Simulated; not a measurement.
TeWSe (2H monolayer), computed twice by G0W0.

The cell holds 3 atoms: 1 W, 1 Se and 1 Te. Cell: a = 3.344 Å, b = 3.344 Å, c = 30.200 Å, α = 90.0°, β = 90.0°, γ = 120.0°. Vacuum lies along c.

```xyz
3
Lattice="3.3436 0.0000 0.0000 -1.6718 2.8956 0.0000 0.0000 0.0000 30.2000" Properties=species:S:1:pos:R:3
W     0.0000    1.9304   15.2250
Se    1.6718    0.9652   16.8546
Te    1.6718    0.9652   13.3454
```

The structure was relaxed with PBEsol-D3(BJ). The runs that relaxed it are not among those shown. Spin-orbit coupling is left out unless a run names it.

The first (start PBEsol, 6×6×1 mesh, 347 empty bands, screening to 65 eV, PAW set soft_1 files; 4 threads of Arm Neoverse V1, shared host) gave, on its mesh: starting gap 1.49 eV, G0W0 gap 2.06 eV, mean of 1 + 4πα/V (set by the cell height) 3.48, 3.4 min.

Question: The second changes empty bands from 347 to 143 and screening cutoff (eV) from 65.0 to 36. What does it give?

It gave: starting gap 1.49 eV, G0W0 gap 2.04 eV, mean of 1 + 4πα/V (set by the cell height) 3.49, 45 s. The G0W0 gap moves by −0.02 eV, +0.00 eV from the start and −0.02 eV from the correction. Σc changes by +0.30 eV at the valence top and +0.28 eV at the conduction bottom, and Σx − Vxc between them by +0.00 eV.

Limits: not at the basis limit; coarse mesh for a sheet; no spin-orbit coupling.

[Paths, hosts, dates, memory and timing lines, banners, echoed tables and standing remarks are left out of the program output.]

[Logs are printed without paths, hosts, clocks, repeated set-up lines and the standing remarks that a program may print on its own settings, such as how far it seeks lower states.]

[Runs of the session that timed out or met a known fault of the program may be left out.]

[Cells called generated may have been cut or substituted from an entry of the Crystallography Open Database or the Materials Project.]

[Hosts, paths, dates, database ids (printed as entryN), source tags and the programs' standing remarks are cut or masked in the printed files.]
